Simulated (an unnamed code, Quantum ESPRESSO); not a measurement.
# 1T-MgF2, 1 layer in a field-effect set-up, part 2 of 8

Aim: where the induced charge goes and how the bands change when 1T-MgF2, 1 layer is doped by a gate.

Quantum ESPRESSO 7.5; plane-wave DFT, LDA, GBRV ultrasoft pseudopotentials; geometry by the unnamed code with PAW datasets.

So far: Set-up; Geometry from the unnamed code.

### Step 3. Self-consistent run: neutral sheet, no gate

The neutral sheet is the reference for densities and bands.

Level of this step: plane-wave DFT, LDA, GBRV ultrasoft pseudopotentials (Quantum ESPRESSO 7.5).

Input file g0.in:

```
&control
  prefix = 'g0'
  outdir = './out'
  pseudo_dir = './pseudo'
  calculation = 'scf'
  tprnfor = .true.
  tefield = .true.
  dipfield = .true.
/
&system
  ibrav = 0
  nat = 3
  ntyp = 2
  ecutwfc = 40
  ecutrho = 200
  occupations = 'smearing'
  smearing = 'fd'
  degauss = 0.004
  edir = 3
  emaxpos = 0.231812
  eopreg = 0.01
  eamp = 0.0
  nbnd = 18
/
&electrons
  conv_thr = 1e-07
  mixing_beta = 0.4
  electron_maxstep = 120
  mixing_mode = 'local-TF'
/
ATOMIC_SPECIES
  F   18.9984  f_lda_v1.4.uspp.F.UPF
  Mg  24.3050  mg_lda_v1.4.uspp.F.UPF
CELL_PARAMETERS angstrom
  3.10897966764449 0.00000000000000 -0.00000000000000
  -1.55448983382225 2.69245537202943 0.00000000000000
  -0.00000000000000 0.00000000000000 23.78885438200000
ATOMIC_POSITIONS crystal
  F   0.666666666667 0.333333333333 0.460363033440
  Mg  -0.000000000000 0.000000000000 0.499999999119
  F   0.333333333333 0.666666666667 0.539636967441
K_POINTS automatic
  12 12 1 0 0 0
```

Command:

```sh
$ OMP_NUM_THREADS=1 mpirun -n 4 pw.x -nk 4 -in g0.in > g0.out
```

Output:

```text
Program PWSCF v.7.5 starts
[citation notice left out]

     Parallel version (MPI & OpenMP), running on       4 processor cores
     Number of MPI processes:                 4
     Threads/MPI process:                     1

     MPI processes distributed on     1 nodes
[...]
Current dimensions of program PWSCF are:
     Max number of different atomic species (ntypx) = 10
     Max number of k-points (npk) =  40000
     Max angular momentum in pseudopotentials (lmaxx) =  4
     Presently no symmetry can be used with electric field

     K-points division:     npool     =       4
     Subspace diagonalization in iterative solution of the eigenvalue problem:
     a serial algorithm will be used

     G-vector sticks info
     --------------------
     sticks:   dense  smooth     PW     G-vecs:    dense   smooth      PW
     Sum         475     379    121                64085    45907    9069

     Using Slab Decomposition

     bravais-lattice index     =            0
     lattice parameter (alat)  =       5.8751  a.u.
     unit-cell volume          =    1343.8058 (a.u.)^3
     number of atoms/cell      =            3
     number of atomic types    =            2
     number of electrons       =        24.00
     number of Kohn-Sham states=           18
     kinetic-energy cutoff     =      40.0000  Ry
     charge density cutoff     =     200.0000  Ry
     scf convergence threshold =      1.0E-07
     mixing beta               =       0.4000
     number of iterations used =            8  local-TF  mixing
     Exchange-correlation=  SLA  PZ   NOGX NOGC
                           (   1   1   0   0   0   0   0)

     celldm(1)=   5.875120  celldm(2)=   0.000000  celldm(3)=   0.000000
     celldm(4)=   0.000000  celldm(5)=   0.000000  celldm(6)=   0.000000

     crystal axes: (cart. coord. in units of alat)
               a(1) = (   1.000000   0.000000  -0.000000 )
               a(2) = (  -0.500000   0.866025   0.000000 )
               a(3) = (  -0.000000   0.000000   7.651660 )

     reciprocal axes: (cart. coord. in units 2 pi/alat)
               b(1) = (  1.000000  0.577350  0.000000 )
               b(2) = ( -0.000000  1.154701 -0.000000 )
               b(3) = (  0.000000  0.000000  0.130691 )

     PseudoPot. # 1 for F  read from file:
     ./pseudo/f_lda_v1.4.uspp.F.UPF
     Pseudo is Ultrasoft, Zval =  7.0
     Generated by new atomic code, or converted to UPF format
     Using radial grid of  799 points,  4 beta functions with:
                l(1) =   0
                l(2) =   0
                l(3) =   1
                l(4) =   1
     Q(r) pseudized with  8 coefficients,  rinner =    0.950   0.950   0.950

     PseudoPot. # 2 for Mg read from file:
     ./pseudo/mg_lda_v1.4.uspp.F.UPF
     Pseudo is Ultrasoft, Zval = 10.0
     Generated by new atomic code, or converted to UPF format
     Using radial grid of  821 points,  7 beta functions with:
                l(1) =   0
                l(2) =   0
                l(3) =   0
                l(4) =   1
                l(5) =   1
                l(6) =   2
                l(7) =   2
     Q(r) pseudized with  8 coefficients,  rinner =    1.200   1.200   1.200
                                                       1.200   1.200

     atomic species   valence    mass     pseudopotential
     F                 7.00    18.99840     F ( 1.00)
     Mg               10.00    24.30500     Mg( 1.00)

     No symmetry found

   Cartesian axes

     site n.     atom                  positions (alat units)
         1        F      tau(   1) = (   0.5000000   0.2886751   3.5225413  )
         2        Mg     tau(   2) = (  -0.0000000   0.0000000   3.8258298  )
         3        F      tau(   3) = (  -0.0000000   0.5773503   4.1291184  )

     number of k points=    74  Fermi-Dirac smearing, width (Ry)=  0.0040
                       cart. coord. in units 2pi/alat
        k(    1) = (   0.0000000   0.0000000   0.0000000), wk =   0.0138889
        k(    2) = (   0.0000000   0.0962250   0.0000000), wk =   0.0277778
        k(    3) = (   0.0000000   0.1924501   0.0000000), wk =   0.0277778
        k(    4) = (   0.0000000   0.2886751   0.0000000), wk =   0.0277778
        k(    5) = (   0.0000000   0.3849002   0.0000000), wk =   0.0277778
        k(    6) = (   0.0000000   0.4811252   0.0000000), wk =   0.0277778
        k(    7) = (   0.0000000  -0.5773503   0.0000000), wk =   0.0138889
        k(    8) = (   0.0833333   0.0481125   0.0000000), wk =   0.0277778
        k(    9) = (   0.0833333   0.1443376   0.0000000), wk =   0.0277778
        k(   10) = (   0.0833333   0.2405626   0.0000000), wk =   0.0277778
[...]
k(   74) = (  -0.5000000  -0.8660254   0.0000000), wk =   0.0138889

     Dense  grid:    64085 G-vectors     FFT dimensions: (  27,  27, 216)

     Smooth grid:    45907 G-vectors     FFT dimensions: (  24,  24, 192)

     Initial potential from superposition of free atoms

     starting charge      23.6998, renormalised to      24.0000

     negative rho (up, down):  6.823E-04 0.000E+00

     Adding external electric field

     Computed dipole along edir(3) :
        Dipole                0.0000 Ry au,          0.0000 Debye
        Dipole field          0.0000 Ry au,

        Potential amp.       -0.0000 Ry
        Total length         44.5049 bohr

     Starting wfcs are   13 randomized atomic wfcs +    5 random wfcs

     Self-consistent Calculation

     iteration #  1     ecut=    40.00 Ry     beta= 0.40
     Davidson diagonalization with overlap
     ethr =  1.00E-02,  avg # of iterations =  8.4

     Threshold (ethr) on eigenvalues was too large:
     Diagonalizing with lowered threshold

     Davidson diagonalization with overlap
     ethr =  8.48E-04,  avg # of iterations =  1.6

     negative rho (up, down):  2.064E-05 0.000E+00

     Adding external electric field

     Computed dipole along edir(3) :
        Dipole               -0.0328 Ry au,         -0.0835 Debye
        Dipole field         -0.0003 Ry au,

        Potential amp.        0.0273 Ry
        Total length         44.5049 bohr

     total energy              =    -222.63656977 Ry
     estimated scf accuracy    <       0.20733937 Ry

     iteration #  2     ecut=    40.00 Ry     beta= 0.40
[...]
Dipole               -0.0950 Ry au,         -0.2414 Debye
[...]
total energy              =    -222.61281263 Ry
     estimated scf accuracy    <       0.01209248 Ry

     iteration #  4     ecut=    40.00 Ry     beta= 0.40
[...]
negative rho (up, down):  6.379E-08 0.000E+00

[...]
Dipole               -0.1009 Ry au,         -0.2564 Debye
[...]
total energy              =    -222.61297946 Ry
     estimated scf accuracy    <       0.00127379 Ry

     iteration #  5     ecut=    40.00 Ry     beta= 0.40
[...]
negative rho (up, down):  1.226E-05 0.000E+00

[...]
Dipole               -0.0879 Ry au,         -0.2233 Debye
[...]
total energy              =    -222.61312369 Ry
     estimated scf accuracy    <       0.00050938 Ry

     iteration #  6     ecut=    40.00 Ry     beta= 0.40
[...]
negative rho (up, down):  9.357E-04 0.000E+00

[...]
Dipole               -0.0346 Ry au,         -0.0880 Debye
[...]
total energy              =    -222.61309715 Ry
     estimated scf accuracy    <       0.00014507 Ry

     iteration #  7     ecut=    40.00 Ry     beta= 0.40
[...]
c_bands:  1 eigenvalues not converged
[...]
negative rho (up, down):  7.432E-04 0.000E+00

[...]
Dipole               -0.0306 Ry au,         -0.0778 Debye
[...]
total energy              =    -222.61310162 Ry
     estimated scf accuracy    <       0.00005153 Ry

     iteration #  8     ecut=    40.00 Ry     beta= 0.40
[...]
negative rho (up, down):  1.155E-04 0.000E+00

[...]
Dipole               -0.0106 Ry au,         -0.0270 Debye
[...]
total energy              =    -222.61309001 Ry
     estimated scf accuracy    <       0.00004223 Ry

     iteration #  9     ecut=    40.00 Ry     beta= 0.40
[...]
negative rho (up, down):  1.446E-04 0.000E+00

[...]
Dipole               -0.0029 Ry au,         -0.0075 Debye
[...]
total energy              =    -222.61309375 Ry
     estimated scf accuracy    <       0.00001088 Ry

     iteration # 10     ecut=    40.00 Ry     beta= 0.40
[...]
negative rho (up, down):  2.953E-04 0.000E+00

[...]
Dipole               -0.0006 Ry au,         -0.0015 Debye
[...]
total energy              =    -222.61309184 Ry
     estimated scf accuracy    <       0.00000638 Ry

     iteration # 11     ecut=    40.00 Ry     beta= 0.40
[...]
negative rho (up, down):  3.007E-04 0.000E+00

[...]
Dipole               -0.0009 Ry au,         -0.0023 Debye
[...]
total energy              =    -222.61309232 Ry
     estimated scf accuracy    <       0.00000208 Ry

     iteration # 12     ecut=    40.00 Ry     beta= 0.40
[...]
negative rho (up, down):  2.890E-04 0.000E+00

[...]
Dipole               -0.0008 Ry au,         -0.0022 Debye
[...]
total energy              =    -222.61309302 Ry
     estimated scf accuracy    <       0.00000043 Ry

     iteration # 13     ecut=    40.00 Ry     beta= 0.40
[...]
negative rho (up, down):  3.197E-04 0.000E+00

[...]
Dipole               -0.0005 Ry au,         -0.0012 Debye
[...]
total energy              =    -222.61309323 Ry
     estimated scf accuracy    <       0.00000025 Ry

     iteration # 14     ecut=    40.00 Ry     beta= 0.40
[...]
negative rho (up, down):  3.035E-04 0.000E+00

[...]
Dipole               -0.0003 Ry au,         -0.0009 Debye
[...]
End of self-consistent calculation

          k = 0.0000 0.0000 0.0000 (  5689 PWs)   bands (ev):

   -78.1542 -45.6128 -45.5771 -45.5771 -27.9797 -27.1010 -10.1586  -9.2397
    -9.2397  -8.5837  -8.5837  -8.4317  -0.9057   0.9218   1.6426   2.0481
     2.2239   3.1330

          k = 0.0000 0.0962 0.0000 (  5669 PWs)   bands (ev):

   -78.1539 -45.6121 -45.5807 -45.5778 -27.9485 -27.1023 -10.1534  -9.4094
    -9.2655  -8.6904  -8.5962  -8.3482  -0.6660   1.0648   1.7872   2.1950
     2.3681   3.2862

          k = 0.0000 0.1925 0.0000 (  5704 PWs)   bands (ev):

   -78.1532 -45.6102 -45.5906 -45.5797 -27.8609 -27.1078 -10.1764  -9.7654
    -9.3344  -8.9085  -8.6315  -8.2318  -0.0149   1.4844   2.2204   2.6322
     2.7983   3.7378

          k = 0.0000 0.2887 0.0000 (  5716 PWs)   bands (ev):

   -78.1523 -45.6080 -45.6036 -45.5824 -27.7335 -27.1215 -10.3611 -10.0976
    -9.4245  -9.0285  -8.6814  -8.1916   0.9101   2.1567   2.9405   3.3509
     3.5049   4.4641

          k = 0.0000 0.3849 0.0000 (  5732 PWs)   bands (ev):

   -78.1513 -45.6179 -45.6044 -45.5851 -27.5906 -27.1488 -10.7093 -10.3027
    -9.5107  -8.9696  -8.7329  -8.2419   1.9892   3.0450   3.9426   4.3406
     4.4650   5.4224

          k = 0.0000 0.4811 0.0000 (  5758 PWs)   bands (ev):

   -78.1506 -45.6276 -45.6025 -45.5871 -27.4616 -27.1919 -10.9836 -10.4397
    -9.5717  -8.8136  -8.7712  -8.3600   3.1305   4.0600   5.2050   5.4645
     5.5936   5.6760

[...]
the Fermi energy is    -2.4839 ev

!    total energy              =    -222.61309318 Ry
     estimated scf accuracy    <       0.00000008 Ry
     smearing contrib. (-TS)   =      -0.00000000 Ry
     internal energy E=F+TS    =    -222.61309318 Ry

     The total energy is F=E-TS. E is the sum of the following terms:
     one-electron contribution =   -1539.27782562 Ry
     hartree contribution      =     768.60784648 Ry
     xc contribution           =     -34.91848922 Ry
     ewald contribution        =     582.97537518 Ry
     electric field correction =       0.00000000 Ry

     convergence has been achieved in  14 iterations

     Forces acting on atoms (cartesian axes, Ry/au):

     atom    1 type  1   force =     0.00000011   -0.00000006    0.02031269
     atom    2 type  2   force =    -0.00000016   -0.00000006   -0.00009856
     atom    3 type  1   force =     0.00000005    0.00000012   -0.02021413

     Total force =     0.028657     Total SCF correction =     0.001336

[...]
=------------------------------------------------------------------------------=
   JOB DONE.
=------------------------------------------------------------------------------=
[key lines of the parts left out:]
Dipole field         -0.0000 Ry au,
```

Numbers from this step:

```
free energy                          : -3028.8054 eV
Fermi energy                         : -2.484 eV
dipole along the normal              : -1.87e-4 e·Å
valence top, on the run's zero       : -8.182 eV
conduction bottom, on the run's zero : -0.9057 eV
gap by band count                    : 7.277 eV
```

The run needed 14 iterations to bring the estimated error under 1e-07 Ry.

### Step 4. Density by pp.x

The density shows how far the electrons spill into the vacuum.

Input file g0.rho.in:

```
&inputpp
  prefix = 'g0'
  outdir = './out'
  filplot = 'g0.rho.dat'
  plot_num = 0
/
```

Command:

```sh
$ OMP_NUM_THREADS=1 mpirun -n 4 pp.x -in g0.rho.in > g0.rho.out
```

Output:

```text
[banner, memory and clock lines left out]
Program POST-PROC v.7.5 starts

          URL

     ./out/g0.save/

     IMPORTANT: XC functional enforced from input :
     Exchange-correlation= PZ
                           (   1   1   0   0   0   0   0)
     Any further DFT definition will be discarded
     Please, verify this is what you really want

     negative rho (up, down):  3.035E-04 0.000E+00

     Adding external electric field

     Computed dipole along edir(3) :
        Dipole               -0.0003 Ry au,         -0.0009 Debye
        Dipole field         -0.0000 Ry au,

        Potential amp.        0.0003 Ry
        Total length         44.5049 bohr

     Calling punch_plot, plot_num =   0
     Writing data to file  g0.rho.dat
     Message from routine chdens:
     namelist plot not found or invalid, exiting
```

Numbers from this step:

| Property | Result |
| --- | --- |
| electrons by integration | 24.00 e |

The valence density, planar mean oscillates, so the rows of the table below give means over windows of 0.5 Å about each position, cut where the curve ends. Its maxima inside the range that stand out by 2 % of the span (Å: e/Å³): 10.90: 1.09, 11.89: 1.87, 12.89: 1.09. Its minima: 11.45: 0.620, 12.34: 0.620.

Mean over planes. Table of valence density, planar mean by z; means over each step:

```csv
z (Å),"valence density, planar mean (e/Å³)"
8.5,1.7e-4
9.0,0.00113
9.5,0.00813
10.0,0.0606
10.5,0.450
11.0,0.986
11.5,0.873
12.0,1.45
12.5,0.790
13.0,0.878
13.5,0.205
14.0,0.0256
14.5,0.00354
15.0,5.1e-4
15.5,7.9e-5
```

Valence density in the ca plane at fractional y = 0.000, with atoms of Mg within 0.2 Å of it. It is the smooth field of the valence electrons, not physical close to the nuclei.

Values in e/Å³, 5 rows by 16 columns, each cell a mean:
```
 0  0  0  0  0  0  0  0  6  1  0  0  0  0  0  0
 0  0  0  0  0  0  0  0  0  0  0  0  0  0  0  0
 0  0  0  0  0  0  0  0  0  0  0  0  0  0  0  0
 0  0  0  0  0  0  0  0  0  0  0  0  0  0  0  0
 0  0  0  0  0  0  0  0 14  2  0  0  0  0  0  0
```
Columns run along c (16.0 Å, from fractional 0.14 to 0.82 of the cell), rows up along a (3.1 Å). Atoms in or near the plane, at fractional coordinates: Mg at (0.50, 0.00).

### Step 5. Potential by pp.x

The neutral sheet's potential is written as the reference.

Input file g0.pot.in:

```
&inputpp
  prefix = 'g0'
  outdir = './out'
  filplot = 'g0.pot.dat'
  plot_num = 11
/
```

Command:

```sh
$ OMP_NUM_THREADS=1 mpirun -n 4 pp.x -in g0.pot.in > g0.pot.out
```

(Part 2 of 8 ends here.)

[Logs are printed without paths, hosts, clocks, repeated set-up lines and the standing remarks that a program may print on its own settings, such as how far it seeks lower states.]

[Hosts, paths, dates, database ids (printed as entryN), source tags and the programs' standing remarks are cut or masked in the printed files.]

[Maps of the electrostatic potential energy from the unnamed code leave out the sawtooth potential of an applied field or a dipole correction, so their vacuum need not be flat; planar profiles and work functions include it.]
